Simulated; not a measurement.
# B on Ru(0001): change of the work function, part 2 of 5

How does B on the fcc site change the work function of Ru(0001) as the layer fills?

Plane-wave DFT, PBE, built-in PAW.

So far, work function, upper face (eV): step 2 (the clean slab) 5.03.

## (3) Adsorbate added, k-mesh 7×7×1, coverage 0.25 ML

System of this step: B/Ru(0001). The cell holds 17 atoms: 16 Ru and 1 B. Cell: a = 5.400 Å, b = 5.400 Å, c = 26.068 Å, α = 90.0°, β = 90.0°, γ = 60.0°. Vacuum lies along c.

The clean slab as it ended is repeated in the plane and the adsorbate is set on one face; the cell's size fixes the coverage, and the k-mesh shrinks with it to keep the sampling density about even. Adsorbate and upper layers relax, since the dipole depends on the height.

The input, input.yaml:

```yaml
crystal:
  lattice:
    - [5.4, 0.0, 0.0]
    - [2.7, 4.6765371804, 0.0]
    - [0.0, 0.0, 26.0683524511]
  atoms:
    - { symbol: Ru, position: [0.3333333333, 0.3333333333, 0.3452462144] }
    - { symbol: Ru, position: [0.0, 0.0, 0.427276715] }
    - { symbol: Ru, position: [0.3333333333, 0.3333333333, 0.510106195] }
    - { symbol: Ru, position: [0.0, 0.0, 0.5898799714] }
    - { symbol: Ru, position: [0.3333333333, 0.8333333333, 0.3452462144] }
    - { symbol: Ru, position: [0.0, 0.5, 0.427276715] }
    - { symbol: Ru, position: [0.3333333333, 0.8333333333, 0.510106195] }
    - { symbol: Ru, position: [0.0, 0.5, 0.5898799714] }
    - { symbol: Ru, position: [0.8333333333, 0.3333333333, 0.3452462144] }
    - { symbol: Ru, position: [0.5, 0.0, 0.427276715] }
    - { symbol: Ru, position: [0.8333333333, 0.3333333333, 0.510106195] }
    - { symbol: Ru, position: [0.5, 0.0, 0.5898799714] }
    - { symbol: Ru, position: [0.8333333333, 0.8333333333, 0.3452462144] }
    - { symbol: Ru, position: [0.5, 0.5, 0.427276715] }
    - { symbol: Ru, position: [0.8333333333, 0.8333333333, 0.510106195] }
    - { symbol: Ru, position: [0.5, 0.5, 0.5898799714] }
    - { symbol: B, position: [0.1666666667, 0.1666666667, 0.6547537856] }
kpoints:
  mp_grid: { grid: [7, 7, 1] }
hamiltonian:
  xc: pbe
scf:
  occupations: { method: fermi_dirac, width: 0.1 }
  convergence: { dr2_threshold: 1.0e-08 }
efield:
  axis: 3
  dipole_correction: true
  ramp_position: 0.97
  ramp_width: 0.06
relax:
  f_tol: 0.02
  max_steps: 60
  constraints: [{ sites: [0, 1, 4, 5, 8, 9, 12, 13] }]
output:
  bader: true
  dos: { projected: true, e_range: [-8, 4] }
  write_potential: true
  write_density: true
  volumetric_format: npy
  elf: true
```

Run with:

```console
$ dft run input.yaml --threads 4 --pin off --max-ram 12288MiB --backend cpu --events-out ev --progress --plain --runs-dir out
```

Numbers of over 12 decimals in the logs are rounded to 6 here.

The log of the run:

```text
[...]
Crystal: 17 atoms, lattice volume = 658.312 Å³
Basis set: ecut = 420 eV, 12813 PW (Γ), exchange–correlation on 80×80×360 points (8 copies of the dense FFT grid, shifted against one another)
Bands: 156, of which v1, the nominal top of the filled ones, is band 130 counted from 1 (129 counted from 0)
Symmetry: 6 space group operations
[...]
k-points: 8 of 49 (time reversal used)
[...]
SCF iter   1: F=—  HF=-94205.545017 eV  |F-HF|=—  |Δ(HF+E_count)|=         —  Δρ=9.80e-3  dr2=4.30e0  ethr=1.77e-3  p=-0.024 e·Å  D=-6.68e-3 V/Å  ΔV_dip=0.17 eV  dr2_dipole=7.27e-1  V_vac-E_F(+/−)=4.94/4.77 eV  ⟨swp⟩=8.4  Hψ=5492  notcnv=0
[...]
SCF iter  10: F=-94205.472837 eV  HF=-94205.472837 eV  |F-HF|=3.59e-8  |Δ(HF+E_count)|=   5.91e-8  Δρ=6.11e-7  dr2=2.41e-9  ethr=3.86e-12  p=-0.045 e·Å  D=-1.23e-2 V/Å  ΔV_dip=0.32 eV  dr2_dipole=4.66e-11  V_vac-E_F(+/−)=5.35/5.03 eV  ⟨swp⟩=10.4  Hψ=8932  notcnv=0
SCF 1 converged in 10 iterations: F = -94205.472837 eV  dr2 = 2.41e-9
[...]
relax step   1: F+E_penalty+E_count = -94205.47283683 eV  Δ(F+E_penalty+E_count) = +0.000e0 eV  max|allowed force component| = 3.366e0 eV/Å  Δτ_max = 0.0000 Å  (10 SCF iters, accepted)
[...]
SCF iter  10: F=-94206.184252 eV  HF=-94206.184252 eV  |F-HF|=6.90e-8  |Δ(HF+E_count)|=   2.39e-7  Δρ=5.18e-7  dr2=2.39e-9  ethr=3.86e-12  p=-0.042 e·Å  D=-1.16e-2 V/Å  ΔV_dip=0.30 eV  dr2_dipole=8.94e-12  V_vac-E_F(+/−)=5.34/5.04 eV  ⟨swp⟩=12.1  Hψ=9123  notcnv=0
SCF 2 converged in 10 iterations: F = -94206.184252 eV  dr2 = 2.39e-9
relax step   2: F+E_penalty+E_count = -94206.18425246 eV  Δ(F+E_penalty+E_count) = -7.114e-1 eV  max|allowed force component| = 1.847e0 eV/Å  Δτ_max = 0.1948 Å  (10 SCF iters, accepted)
[...]
SCF iter  10: F=-94206.383806 eV  HF=-94206.383806 eV  |F-HF|=5.44e-8  |Δ(HF+E_count)|=   2.03e-7  Δρ=4.97e-7  dr2=1.65e-9  ethr=3.86e-12  p=-0.038 e·Å  D=-1.04e-2 V/Å  ΔV_dip=0.27 eV  dr2_dipole=1.35e-10  V_vac-E_F(+/−)=5.32/5.05 eV  ⟨swp⟩=12.1  Hψ=9286  notcnv=0
SCF 3 converged in 10 iterations: F = -94206.383806 eV  dr2 = 1.65e-9
relax step   3: F+E_penalty+E_count = -94206.38380619 eV  Δ(F+E_penalty+E_count) = -1.996e-1 eV  max|allowed force component| = 3.483e-1 eV/Å  Δτ_max = 0.1948 Å  (10 SCF iters, accepted)
[...]
relax step   4: F+E_penalty+E_count = -94206.39251392 eV  Δ(F+E_penalty+E_count) = -8.708e-3 eV  max|allowed force component| = 5.585e-2 eV/Å  Δτ_max = 0.0197 Å  (8 SCF iters, accepted)
SCF iter   1: F=—  HF=-94206.392311 eV  |F-HF|=—  |Δ(HF+E_count)|=         —  Δρ=4.00e-4  dr2=3.00e-3  ethr=8.72e-6  p=-0.037 e·Å  D=-1.02e-2 V/Å  ΔV_dip=0.27 eV  dr2_dipole=6.59e-4  V_vac-E_F(+/−)=5.32/5.05 eV  ⟨swp⟩=2.0  Hψ=2165  notcnv=0
[...]
SCF iter   7: F=-94206.392834 eV  HF=-94206.392834 eV  |F-HF|=1.66e-8  |Δ(HF+E_count)|=   1.13e-7  Δρ=5.18e-7  dr2=2.31e-9  ethr=3.86e-12  p=-0.037 e·Å  D=-1.03e-2 V/Å  ΔV_dip=0.27 eV  dr2_dipole=2.51e-10  V_vac-E_F(+/−)=5.32/5.05 eV  ⟨swp⟩=11.5  Hψ=9350  notcnv=0
SCF 5 converged in 7 iterations: F = -94206.392834 eV  dr2 = 2.31e-9
relax step   5: F+E_penalty+E_count = -94206.39283445 eV  Δ(F+E_penalty+E_count) = -3.205e-4 eV  max|allowed force component| = 8.536e-3 eV/Å  Δτ_max = 0.0066 Å  (7 SCF iters, accepted)
NSCF: frozen V_eff on 8 k-points
[...]
WARN: The output density's exchange-correlation potential varies sharply where the density is thin. Do not read a vacuum level from v_tot or v_xc, or from such a field of the output density. On a cell that repeats whose density bears no net charge and no dipole along the vacuum's axis use v_es (v_loc + v_h of the components); under efield.dipole_correction with no amplitude use v_es + v_field, which holds any externa [...]
SCF converged after 7 iterations
Free energy (F): -94206.392834 eV
[...]
Internal energy: -94205.773020 eV  (E = F + TS)
E sigma→0 (E₀):  -94206.082927 eV
Entropy (-TS):   -0.619814 eV (-36.460 meV/atom)
Fermi energy:    4.487730 eV
Dipole field:    D = -0.010268 V/Å  (p = -0.037355 e·Å, saw-weighted, corrected)
Work function:   Φ+ = 5.3204 eV   Φ− = 5.0528 eV
[...]
--- Forces (eV/Å), atoms counted from 1 ---
  atom   1  Ru     0.02831247     0.01634621     0.56529009
  atom   2  Ru     0.15560817     0.08984042    -0.51489492
  atom   3  Ru    -0.00013151    -0.00007593    -0.00123530
  atom   4  Ru     0.00122490     0.00070719    -0.00798079
  atom   5  Ru     0.00000000    -0.03269243     0.56529009
  atom   6  Ru    -0.00000000    -0.17968084    -0.51489492
  atom   7  Ru     0.00000000     0.00015185    -0.00123530
  atom   8  Ru     0.00000000    -0.00141439    -0.00798079
  atom   9  Ru    -0.02831247     0.01634621     0.56529009
  atom  10  Ru    -0.15560817     0.08984042    -0.51489492
  atom  11  Ru     0.00013151    -0.00007593    -0.00123530
  atom  12  Ru    -0.00122490     0.00070719    -0.00798079
  atom  13  Ru     0.00000000     0.00000000     0.31795715
  atom  14  Ru    -0.00000000    -0.00000000    -0.42888819
  atom  15  Ru    -0.00000000    -0.00000000     0.00025774
  atom  16  Ru    -0.00000000    -0.00000000    -0.00853583
  atom  17  B      0.00000000     0.00000000    -0.00432015
  max |Σ_I F_I| component: 7.96e-6 eV/Å
--- Band table (eV; the first three rows and the last of 8) ---
  k-point 0: bands = [... 126 lower, 5.1949, 5.1949, 5.1977, 5.4590, 5.4590, 5.4810, 5.5999, 5.5999, ... 22 higher]
  k-point 1: bands = [... 126 lower, 4.7126, 5.0130, 5.1102, 5.1813, 5.2545, 5.3379, 5.4175, 5.5046, ... 22 higher]
  k-point 2: bands = [... 126 lower, 4.2920, 4.3745, 4.4607, 4.7022, 4.8242, 4.8751, 5.0042, 5.0280, ... 22 higher]
  k-point 7: bands = [... 126 lower, 3.9591, 4.0369, 4.1542, 4.2076, 4.3280, 4.5930, 4.6998, 4.8107, ... 22 higher]
--- Relaxed structure (5 steps of the walk, 5 accepted, 0 SCFs on fresh bases) ---
  F+E_penalty+E_count = -94206.39283445 eV   max|allowed force component| = 8.536e-3 eV/Å
  atoms:
    - { symbol: Ru, position: [0.333333, 0.333333, 0.3452462144] }
    - { symbol: Ru, position: [2.66671216701714e-17, 2.6667121670171404e-17, 0.427277] }
    - { symbol: Ru, position: [0.333281, 0.333281, 0.510364] }
    - { symbol: Ru, position: [-0.00521169, -0.00521169, 0.592249] }
    - { symbol: Ru, position: [0.333333, 0.833333, 0.3452462144] }
    - { symbol: Ru, position: [5.551115123125783e-17, 0.5, 0.427277] }
    - { symbol: Ru, position: [0.333281, 0.833438, 0.510364] }
    - { symbol: Ru, position: [-0.00521169, 0.510423, 0.592249] }
    - { symbol: Ru, position: [0.833333, 0.333333, 0.3452462144] }
    - { symbol: Ru, position: [0.5, 2.6667121670171404e-17, 0.427277] }
    - { symbol: Ru, position: [0.833438, 0.333281, 0.510364] }
    - { symbol: Ru, position: [0.510423, -0.00521169, 0.592249] }
    - { symbol: Ru, position: [0.833333, 0.833333, 0.3452462144] }
    - { symbol: Ru, position: [0.5, 0.5, 0.427277] }
    - { symbol: Ru, position: [0.833333, 0.833333, 0.507017] }
    - { symbol: Ru, position: [0.5, 0.5, 0.590228] }
    - { symbol: B, position: [0.166667, 0.166667, 0.639776] }
--- Bader charges: 17 sites ---
  site symbol  charge [e]  shift [e]
     0     Ru     -0.0549     0.0000
     1     Ru      0.0581     0.0000
     2     Ru      0.0414     0.0000
     3     Ru     -0.0533     0.0020
     4     Ru     -0.0549     0.0000
     5     Ru      0.0582     0.0000
     6     Ru      0.0414     0.0000
     7     Ru     -0.0533     0.0020
     8     Ru     -0.0549     0.0000
     9     Ru      0.0581     0.0000
    10     Ru      0.0414     0.0000
    11     Ru     -0.0533     0.0020
    12     Ru     -0.0511     0.0000
    13     Ru      0.0569     0.0000
    14     Ru      0.0025     0.0000
    15     Ru      0.0468     0.0001
    16      B     -0.0293     0.0060
  estimated error of the sums over rays = 5.7e-4 e
```

The job ended after 2.5 min (4 threads of Arm Neoverse V2, shared host; peak memory 2.5 GiB; 9.3 min of CPU time).

The steps of the relaxation:

```
step  energy less that of the first step (eV)  largest force component (eV/Å)
   1                                   0.0000                          3.3656
   2                                  -0.7114                          1.8469
   3                                  -0.9110                          0.3483
   4                                  -0.9197                          0.0558
   5                                  -0.9200                          0.0085
```

Forces are held to the 6 operations that the run works with; a distortion that breaks them can't arise in this run.

The atoms that moved most (Å):

| atom | dx | dy | dz | length |
| --- | --- | --- | --- | --- |
| B17 | 0.000 | 0.000 | -0.390 | 0.390 |
| Ru15 | 0.000 | 0.000 | -0.081 | 0.081 |
| Ru12 | 0.042 | -0.024 | 0.062 | 0.079 |
| Ru8 | 0.000 | 0.049 | 0.062 | 0.079 |
| Ru4 | -0.042 | -0.024 | 0.062 | 0.079 |
| Ru16 | 0.000 | 0.000 | 0.009 | 0.009 |
| Ru11 | 0.000 | 0.000 | 0.007 | 0.007 |
| Ru3 | 0.000 | 0.000 | 0.007 | 0.007 |

Final coordinates:

```
Ru B
1.0
     5.40000    0.00000    0.00000
     2.70000    4.67654    0.00000
     0.00000    0.00000   26.06835
Ru B
16 1
Direct
  0.33333 0.33333 0.34525
  0.00000 0.00000 0.42728
  0.33328 0.33328 0.51036
  0.99479 0.99479 0.59225
  0.33333 0.83333 0.34525
  0.00000 0.50000 0.42728
  0.33328 0.83344 0.51036
  0.99479 0.51042 0.59225
  0.83333 0.33333 0.34525
  0.50000 0.00000 0.42728
  0.83344 0.33328 0.51036
  0.51042 0.99479 0.59225
  0.83333 0.83333 0.34525
  0.50000 0.50000 0.42728
  0.83333 0.83333 0.50702
  0.50000 0.50000 0.59023
  0.16667 0.16667 0.63978
```

Numbers from this step:

- energy at zero smearing: -94206.0829 eV
- work function, upper face: 5.320 eV
- work function, lower face: 5.053 eV
- dipole along the normal: -0.03735 e·Å
- step between the vacuum levels: 0.2677 eV

Running mean over 2.138 Å of the planar mean; the ramp of the sawtooth is left out. Electron's electrostatic potential energy less the Fermi level against z:

| z (Å) | electron's electrostatic potential energy less the Fermi level (eV) |
| --- | --- |
| 3.5 | 5.05 |
| 4.0 | 5.05 |
| 4.5 | 5.05 |
| 5.0 | 5.05 |
| 5.5 | 5.03 |
| 6.0 | 4.96 |
| 6.5 | 4.74 |
| 7.0 | 3.92 |
| 7.5 | 0.732 |
| 8.0 | -6.28 |
| 8.5 | -12.4 |
| 9.0 | -14.3 |
| 9.5 | -14.6 |
| 10.0 | -14.7 |
| 10.5 | -14.8 |
| 11.0 | -14.8 |
| 11.5 | -14.9 |
| 12.0 | -14.8 |
| 12.5 | -14.8 |
| 13.0 | -14.8 |
| 13.5 | -14.8 |
| 14.0 | -14.7 |
| 14.5 | -14.7 |
| 15.0 | -14.7 |
| 15.5 | -14.8 |
| 16.0 | -12.9 |
| 16.5 | -6.55 |
| 17.0 | 0.117 |
| 17.5 | 3.15 |
| 18.0 | 4.53 |
| 18.5 | 5.12 |
| 19.0 | 5.27 |
| 19.5 | 5.31 |
| 20.0 | 5.32 |
| 20.5 | 5.32 |
| 21.0 | 5.32 |
| 21.5 | 5.32 |
| 22.0 | 5.32 |
| 22.5 | 5.32 |
| 23.0 | 5.32 |

The density of states has structure finer than the step of the table below, so its rows give means over 0.25 eV, whole bins alone (the curve runs from -8 to 1.98 eV). Peaks (eV: height): -3.790: 54.0, -3.610: 53.6, -2.680: 40.3, -2.260: 54.0, -2.170: 38.5, -0.660: 38.9, -0.510: 37.8.

Table of density of states by energy, zero at the Fermi level; means over each step:

```csv
energy (eV),density of states (states/eV a cell)
-7.75,1.63
-7.50,3.10
-7.25,2.19
-7.00,0.943
-6.75,1.07
-6.50,1.19
-6.25,1.86
-6.00,7.78
-5.75,17.3
-5.50,18.0
-5.25,23.9
-5.00,19.3
-4.75,15.8
-4.50,22.5
-4.25,23.1
-4.00,22.3
-3.75,22.2
-3.50,18.8
-3.25,20.0
-3.00,20.6
-2.75,29.2
-2.50,22.4
-2.25,28.4
-2.00,29.6
-1.75,25.9
-1.50,24.6
-1.25,23.0
-1.00,15.0
-0.75,17.9
-0.50,19.8
-0.25,17.7
0.00,17.9
0.25,18.0
0.50,19.6
0.75,22.1
1.00,25.1
1.25,26.9
1.50,24.3
1.75,12.4
```

Projected DOS per atom over height of the atomic layer and energy from the Fermi level. Layers: Ru4 Ru4 Ru4 Ru4 B from below.

Ten even steps from '_' (0.00 states/eV) to '@' (2.19 states/eV), each cell a mean:
```
------::::
**@@%%==::
##******::
**====++..
**--==++..
##====**::
++----==..
%%++**##::
@@****##..
%%****##::
****##%%::
==++==++::
====++==::
++##****..
++++++++..
==##**==__
::%%%%--__
__====..__
__________
__________
______..==
______..::
```
Columns: height of the atomic layer (Å) from 9 to 16.7 (not evenly spaced); rows upwards: energy from the Fermi level (eV) from -7.96 to 1.95.

Valence density in the ca plane at fractional y = 0.000, with atoms of Ru within 0.2 Å of it. It is the smooth field of the valence electrons, not physical close to the nuclei.

Ten steps, logarithmic in the rise over the least value, from '0' (0.00 × 1e0 e/Å³) to '9' (9.51 × 1e0 e/Å³), each cell a mean:
```
12333358998533333358998521000000000000000000
23443335776433443346776310000000000000000000
24564333443334654333443210000000000000000000
24665333333335664333333210000000000000000000
23554334664334553335664210000000000000000000
22333347897433333357997421000000000000000000
12333358998533333358998521000000000000000000
12333358998533333358997531100000000000000000
23443336776433443345775432100000000000000000
24554333443334554333444332100000000000000000
24665333333334664333333333100000000000000000
23554334564334554334554432100000000000000000
22333347897433333347887432100000000000000000
12333358998533333358998521000000000000000000
```
Columns run along c (16.0 Å, from fractional 0.31 to 0.92 of the cell), rows up along a (5.4 Å). Atoms in or near the plane, at fractional coordinates: Ru at (0.43, 0.00), Ru at (0.59, 0.99), Ru at (0.43, 0.50), Ru at (0.59, 0.51).

ELF in the ca plane at fractional y = 0.000, with atoms of Ru within 0.2 Å of it. It is the smooth field of the valence electrons, not physical close to the nuclei.

Ten even steps from '0' (0.00) to '9' (0.78), each cell a mean:
```
44333347778433333348668322210000000000000000
33333334675333333335775211100000000000000000
23553333333333543233343322100000000000000000
23554333333324553233343332100000000000000000
23443333453333432323554221100000000000000000
33333336776333333337777311110000000000000000
44433347558433334347558423321000000000000000
44333337768433333347777456653100000000000000
33333334675333333334664589874200000000000000
23553333333333453233335899975210000000000000
23554333333323553233336899985210000000000000
23443333443333443333444799975210000000000000
33333336887333333346876468863100000000000000
44444347548434334347558434532100000000000000
```
Columns run along c (16.0 Å, from fractional 0.31 to 0.92 of the cell), rows up along a (5.4 Å). Atoms in or near the plane, at fractional coordinates: Ru at (0.43, 0.00), Ru at (0.59, 0.99), Ru at (0.43, 0.50), Ru at (0.59, 0.51).

Electrostatic potential energy in the ca plane at fractional y = 0.000, with atoms of Ru within 0.2 Å of it. With pseudopotentials it is smooth inside the atoms' cores, unlike the true potential.

Ten even steps from '0' (-85 eV) to '9' (10 eV), each cell a mean:
```
99999973002799999972003799999999999999999999
99888986446898889986336899999999999999999999
98768999888997678998889999999999999999999999
98667999999987668999889999999999999999999999
98778998668998778997668999999999999999999999
99999984114899999974114899999999999999999999
99999972001799999971002799999999999999999999
99999973002799999973003899999999999999999999
99888986446899888987447899999999999999999999
98768999888998668999888999999999999999999999
98667999999998667999999889999999999999999999
98778998768998778998778899999999999999999999
99999984114899999985225899999999999999999999
99999972001799999972002799999999999999999999
```
Columns run along c (16.0 Å, from fractional 0.31 to 0.92 of the cell; values clipped at the 3rd and 97th percentile), rows up along a (5.4 Å). Atoms in or near the plane, at fractional coordinates: Ru at (0.43, 0.00), Ru at (0.59, 0.99), Ru at (0.43, 0.50), Ru at (0.59, 0.51).

The relaxation took 5 steps and lowered the energy by 0.92 eV; the largest force on the free atoms ends at 0.0085 eV/Å.

By hand: a sheet of dipoles makes a step −p/(ε₀A) in the electron's potential. With e/ε₀ = 180.95 V·Å, p = -0.03735 e·Å and A = 25.25 Å², that is −180.95 × (-0.03735) / 25.25 = +0.268 eV, and the two vacuum levels of the run differ by +0.268 eV.

The covered face has 5.32 eV, +0.29 eV against the clean one; the bare back face has moved by -0.01 eV, a measure of how thin the slab is.

(Part 2 of 5 ends here.)

[Logs are printed without paths, hosts, clocks, repeated set-up lines and the standing remarks that a program may print on its own settings, such as how far it seeks lower states.]

[Hosts, paths, dates, database ids (printed as entryN), source tags and the programs' standing remarks are cut or masked in the printed files.]

[Maps of the electrostatic potential energy from the program leave out the sawtooth potential of an applied field or a dipole correction, so their vacuum need not be flat; planar profiles and work functions include it.]

[The density of states shown here was stored with 400 of the rows of the run's finer table, so its peaks can read low, often by over a quarter, or be missed, and its means over a window can be off by a tenth or more.]
